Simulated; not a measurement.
## Lattice dynamics of HgO (model cell, started as CsCl type)

Wanted: phonon frequencies of HgO (model cell, started as CsCl type) and what follows from them.

Method: DFT PBEsol, scalar-relativistic, plane waves, PAW.

The structure was built from a prototype and need not be the compound's stable phase.

## 1. Set-up

It takes space group Pm-3m (No. 221, cubic). The conventional cell has a = 2.906 Å, b = 2.906 Å, c = 2.906 Å, α = 90.00°, β = 90.00°, γ = 90.00°. Nearest to Hg lie 8 O at 2.52 Å. Nearest to O lie 8 Hg at 2.52 Å. Farther neighbours and most contacts between anions are not listed.

## 2. Rough relaxation

A rough relaxation comes first, because large forces or stress need no tight tolerances yet.

input.yaml

```yaml
crystal:
  lattice:
    - [2.90615, 0.0, 0.0]
    - [0.0, 2.90615, 0.0]
    - [0.0, 0.0, 2.90615]
  atoms:
    - { symbol: Hg, position: [0.0, 0.0, 0.0] }
    - { symbol: O, position: [0.5, 0.5, 0.5] }
kpoints:
  mp_grid: { grid: [8, 8, 8] }
hamiltonian:
  xc: pbesol
scf:
  occupations: { method: gaussian, width: 0.1 }
output:
  forces: true
  stress: true
  eigenvalues: true
relax:
  adjacent_minimum: "off"
  f_tol: 0.05
  max_steps: 80
  cell: { stress_tol: 0.5 }
```

Run with:

```
$ dft run input.yaml --threads 4 --pin off --max-ram 7168MiB --backend cpu --events-out ev --progress --plain --runs-dir out
```

Numbers of over 12 decimals in the logs are rounded to 6 here.

The log of the run:

```text
The last accepted step is kept in <dir> (removed where the run ends without a failure and the disk answers)
Engine: dft, x86_64-unknown-linux-gnu
Pseudopotentials: kind: paw
Pseudopotential: Hg, paw, valence charge 20, recommended cutoff 420 eV (normal), Hg.paw
Pseudopotential: O, paw, valence charge 6, recommended cutoff 420 eV (normal), O.paw
Functional definition: PBEsol
  exchange = pbesol_x
[...]
--- Relaxed structure (4 steps of the walk, 4 accepted, 1 SCFs on fresh bases) ---
  F+E_penalty+E_count = -14226.15602967 eV   max|allowed force component| = 2.005e-30 eV/Å   (the final SCF, on the basis selected at the relaxed cell)
  cell:  # Å, volume = 25.9319 Å³
    - [2.959906, 0, 0]
    - [0, 2.959906, 0.0]
    - [0, 0.0, 2.959906]
  atoms:
    - { symbol: Hg, position: [0, 0, 0] }
    - { symbol: O, position: [0.5, 0.5, 0.5] }
[key lines of the parts left out:]
SCF converged after 6 iterations
Free energy (F): -14226.156030 eV
Fermi energy:    14.899730 eV
P = ⅓ Tr σ = 0.4153 GPa (4.153 kbar)
```

Wall time 1.2 s (4 threads of Intel Xeon 6975P-C (Granite Rapids), shared host); peak memory 0.34 GiB; 3.4 s of CPU time.

Step by step:

```
step  energy less that of the first step (eV)  largest force component (eV/Å)  pressure (GPa)  volume (Å³)
   1                                   0.0000                          0.0000            9.84        24.54
   2                                  -0.0163                          0.0000           -5.34        26.92
   3                                  -0.0358                          0.0000           -0.57        26.03
   4                                  -0.0362                          0.0000            0.04        25.93
  5*                                  -0.0421                          0.0000            0.42        25.93
```

Relaxation steps marked * repeat the geometry before them on a plane-wave basis chosen anew for their cell, so energy and pressure can jump there.

The run keeps the 48 symmetry operations that it works with, so distortions that break them were not tested.

```
conventional cell, symmetrised  before  after  change
                         a (Å)   2.906  2.960  +1.8 %
                         b (Å)   2.906  2.960  +1.8 %
                         c (Å)   2.906  2.960  +1.8 %
              volume (Å³/atom)   12.27  12.97  +5.7 %
```

Final coordinates:

```cif
data_structure
_symmetry_space_group_name_H-M 'P 1'
_symmetry_Int_Tables_number 1
_cell_length_a 2.9599
_cell_length_b 2.9599
_cell_length_c 2.9599
_cell_angle_alpha 90.000
_cell_angle_beta 90.000
_cell_angle_gamma 90.000
_cell_volume 25.93
loop_
_atom_site_label
_atom_site_type_symbol
_atom_site_fract_x
_atom_site_fract_y
_atom_site_fract_z
_atom_site_occupancy
Hg1 Hg 0.00000 0.00000 0.00000 1
O2 O 0.50000 0.50000 0.50000 1
```

Numbers from this step:

```
pressure          : 0.4153 GPa
volume per atom   : 12.97 Å³
gap on the k-mesh : 0 eV
```

In this step the volume went from 12.27 to 12.97 Å³/atom.

## 3. Relaxation

Harmonic phonons are second derivatives at a point where the forces vanish, and they are wanted at zero stress, so atoms and cell are relaxed first.

input.yaml, the sections that differ from step 2:

```yaml
crystal:
  lattice:
    - [2.959906114, 0.0, 0.0]
    - [0.0, 2.959906114, 0.0]
    - [0.0, 0.0, 2.959906114]
  atoms:
    - { symbol: Hg, position: [0.0, 0.0, 0.0] }
    - { symbol: O, position: [0.5, 0.5, 0.5] }
kpoints:
  mp_grid: { grid: [12, 12, 12] }
relax:
  adjacent_minimum: "off"
  f_tol: 0.005
  max_steps: 80
  cell: { stress_tol: 0.05 }
# hamiltonian, scf, output: as in step 2
```

The log of the run:

```text
[...]
Crystal: 2 atoms, lattice volume = 25.932 Å³
Basis set: ecut = 420 eV, 485 PW (Γ), exchange–correlation on 40×40×40 points (8 copies of the dense FFT grid, shifted against one another)
Bands: 17, of which v1, the nominal top of the filled ones, is band 13 counted from 1 (12 counted from 0)
Symmetry: 48 space group operations
[...]
k-points: 84 of 1728
[...]
k-point 83: bands = [... 9 lower, 10.6816, 14.5792, 14.5792, 14.5792, 20.0830, 20.0830, 20.0830, 20.8704]
--- Relaxed structure (3 steps of the walk, 3 accepted, 1 SCFs on fresh bases) ---
[...]
cell:  # Å, volume = 26.0078 Å³
    - [2.962793, 0, 0]
    - [0, 2.962793, 0.0]
    - [0, 0.0, 2.962793]
  atoms:
    - { symbol: Hg, position: [0, 0, 0.0] }
    - { symbol: O, position: [0.5, 0.5, 0.5] }
[key lines of the parts left out:]
SCF converged after 6 iterations
Free energy (F): -14226.156055 eV
Fermi energy:    14.801391 eV
P = ⅓ Tr σ = 0.0150 GPa (0.150 kbar)
```

It took 1.6 s on 4 threads; peak memory 0.39 GiB; 4.9 s of CPU time.

Little changed from the start: no atom moved by 0.005 Å and no cell edge by 0.1 %.

Numbers from this step:

| Property | Result |
| --- | --- |
| pressure | 0.01499 GPa |
| volume per atom | 13.00 Å³ |

In this step the volume went from 12.97 to 13.00 Å³/atom.

## 4. Tight relaxation

Phonons need a cell at rest on their own settings, so the relaxation is repeated with tight tolerances on forces and stress on the k mesh and occupations of the first response run.

input.yaml, the sections that differ from step 3:

```yaml
crystal:
  lattice:
    - [2.9627927501, 0.0, 0.0]
    - [0.0, 2.9627927501, 0.0]
    - [0.0, 0.0, 2.9627927501]
  atoms:
    - { symbol: Hg, position: [0.0, 0.0, 0.0] }
    - { symbol: O, position: [0.5, 0.5, 0.5] }
scf:
  occupations: { method: methfessel_paxton, width: 0.15 }
relax:
  adjacent_minimum: "off"
  f_tol: 0.001
  max_steps: 60
  cell: { stress_tol: 0.01 }
# kpoints, hamiltonian, output: as in step 3
```

The log of the run:

```text
[...]
Crystal: 2 atoms, lattice volume = 26.008 Å³
Basis set: ecut = 420 eV, 485 PW (Γ), exchange–correlation on 40×40×40 points (8 copies of the dense FFT grid, shifted against one another)
Bands: 17, of which v1, the nominal top of the filled ones, is band 13 counted from 1 (12 counted from 0)
Symmetry: 48 space group operations
[...]
k-points: 84 of 1728
[...]
k-point 83: bands = [... 9 lower, 10.6810, 14.5765, 14.5765, 14.5765, 20.0813, 20.0813, 20.0813, 20.8682]
--- Relaxed structure (3 steps of the walk, 3 accepted, 1 SCFs on fresh bases) ---
[...]
cell:  # Å, volume = 26.0102 Å³
    - [2.962882, 0, 0.0]
    - [0, 2.962882, 0]
    - [0.0, 0, 2.962882]
  atoms:
    - { symbol: Hg, position: [0, 0, 0] }
    - { symbol: O, position: [0.5, 0.5, 0.5] }
[key lines of the parts left out:]
SCF converged after 7 iterations
Free energy (F): -14226.153958 eV
Fermi energy:    14.775353 eV
P = ⅓ Tr σ = 0.0000 GPa (0.000 kbar)
```

The job ended after 1.6 s (4 threads; peak memory 0.39 GiB).

Little changed from the start: no atom moved by 0.005 Å and no cell edge by 0.1 %.

Numbers from this step:

| Item | Value |
| --- | --- |
| pressure | 1.40e-5 GPa |
| volume per atom | 13.01 Å³ |

The forces vanish by symmetry and the pressure is 0.000 GPa, within the tolerances set. The cell now holds 13.01 Å³/atom.

## 5. Linear response at the zone centre

The zone centre comes first: it holds the modes that light can see, as far as symmetry allows. No field response is asked, since the mesh shows no gap.

input.yaml, the sections that differ from step 4:

```yaml
crystal:
  lattice:
    - [2.9628821257, 0.0, 0.0]
    - [0.0, 2.9628821257, 0.0]
    - [0.0, 0.0, 2.9628821257]
  atoms:
    - { symbol: Hg, position: [0.0, 0.0, 0.0] }
    - { symbol: O, position: [0.5, 0.5, 0.5] }
output:
  eigenvalues: true
phonons:
  method: dfpt
# kpoints, hamiltonian, scf: as in step 4
# relax: removed
```

The log of the run:

```text
[...]
Crystal: 2 atoms, lattice volume = 26.010 Å³
Basis set: ecut = 420 eV, 485 PW (Γ), exchange–correlation on 40×40×40 points (8 copies of the dense FFT grid, shifted against one another)
Bands: 17, of which v1, the nominal top of the filled ones, is band 13 counted from 1 (12 counted from 0)
Symmetry: 48 space group operations
k-points: 196 of 1728 (irreducible under 8 space group operations, time reversal used)
[...]
SCF iter   1: F=—  HF=-14226.157588 eV  |F-HF|=—  |Δ(HF+E_count)|=         —  Δρ=8.76e-3  dr2=1.43e-2  ethr=1.77e-3  ⟨swp⟩=4.5  Hψ=13982  notcnv=0
[...]
SCF iter   7: F=-14226.153958 eV  HF=-14226.153958 eV  |F-HF|=1.82e-12  |Δ(HF+E_count)|=  1.02e-10  S|Δr|=    0.00e0  Δρ=1.15e-7  dr2=1.91e-12  ethr=1.00e-12  ⟨swp⟩=4.0  Hψ=15501  notcnv=0
the search or the solves at the SCF's close seem to have found levels that the self-consistency loop had missed (the run counts 3). By its estimate they hold under 1e-12 electrons; where the run keeps them, the occupations were computed again with them
SCF 1 converged in 7 iterations: F = -14226.153958 eV  dr2 = 1.91e-12
[...]
DFPT response loops at Γ: preconditioner auto → Kerker (q_TF=auto, 2.728 Å⁻¹) (partly filled bands, converged f_vac=0.000); β = 1.00, the filter's whole step (`scf.mixing.beta` (0.50) is not read by the response loops under this deck's `scf.mixing.preconditioner`; to damp them name `kerker` or `kerker_dos`, under which they read `scf.mixing.beta`, and type it under 1.00, their step now; both keys bind the ground state too); Broyden in place of MSR1
SCF converged after 7 iterations
[...]
Free energy (F): -14226.153958 eV
[...]
Internal energy: -14226.155674 eV  (E = F + TS)
E sigma→0 (E₀):  -14226.154387 eV
Entropy (-TS):   0.001716 eV (0.858 meV/atom)
Fermi energy:    14.775354 eV
[...]
--- Band table (eV; the first three rows and the last of 196) ---
  k-point 0: bands = [... 9 lower, 10.0030, 11.3613, 13.4017, 13.4017, 13.4017, 29.9959, 29.9959, 30.0337]
  k-point 1: bands = [... 9 lower, 10.0083, 11.0237, 13.5222, 13.5222, 13.7917, 28.3634, 29.8594, 29.9881]
  k-point 2: bands = [... 9 lower, 10.0228, 10.5238, 13.8244, 13.8244, 14.5536, 26.4578, 29.4937, 29.8278]
  k-point 195: bands = [... 9 lower, 10.6810, 14.5765, 14.5765, 14.5765, 20.0813, 20.0813, 20.0813, 20.8682]
--- Phonons (Γ-DFPT): 2 representative perturbations + reference, on 196 of 1728 k-points (Σ response iterations 6) ---
  k mesh reduced under 8 symmetry operations, with k and −k counted as one. Each operation leaves every solved perturbation unchanged. A smaller set is not used because it would not reduce the number of displacements times k-points to solve
  ASR residual: 5.899e-5 → 0.000e0 eV/Å²; symmetrization residual: 1.584e-6 eV/Å²
  ASR residual per site (eV/Å²): 5.90e-5 3.20e-5
  Γ frequencies (cm⁻¹): 0.00 0.00 0.00 84.46 84.46 84.46
  non-analytic LO–TO correction: not included (Born effective charges unavailable; polar crystals: no LO–TO splitting at Γ)
```

It took 3.5 s on 4 threads; peak memory 0.57 GiB; 12 s of CPU time.

This step gave:

- sum-rule residual before enforcement: 5.90e-5 eV/Å²
- point group: m-3m
- highest optical mode at the zone centre (no LO-TO term): 84.46 cm⁻¹
- lowest optical zone-centre mode: 84.46 cm⁻¹

Patterns of degenerate modes are one choice out of their space. The modes at Γ (shares of kinetic energy by element, %):

```
mode  frequency (cm⁻¹)  symmetry  Hg %  O %
   1               0.0  acoustic    93    7
   2               0.0  acoustic    93    7
   3               0.0  acoustic    93    7
   4              84.5       T1u     7   93
   5              84.5       T1u     7   93
   6              84.5       T1u     7   93
```

Displacements in mode 6 (84.5 cm⁻¹), the largest set to 1:
```
Hg1  0.00  0.00 -0.08
O2   0.00  0.00  1.00
```

Before it was imposed, the acoustic sum rule was missed by 5.9e-5 eV/Å². Small misses are needed for a sound result but don't prove that mesh and cutoff are converged. The lowest optical mode is real, 84.5 cm⁻¹.

[end of part 1 of 2]

[Logs are printed without paths, hosts, clocks, repeated set-up lines and the standing remarks that a program may print on its own settings, such as how far it seeks lower states.]

[Hosts, paths, dates, database ids (printed as entryN), source tags and the programs' standing remarks are cut or masked in the printed files.]
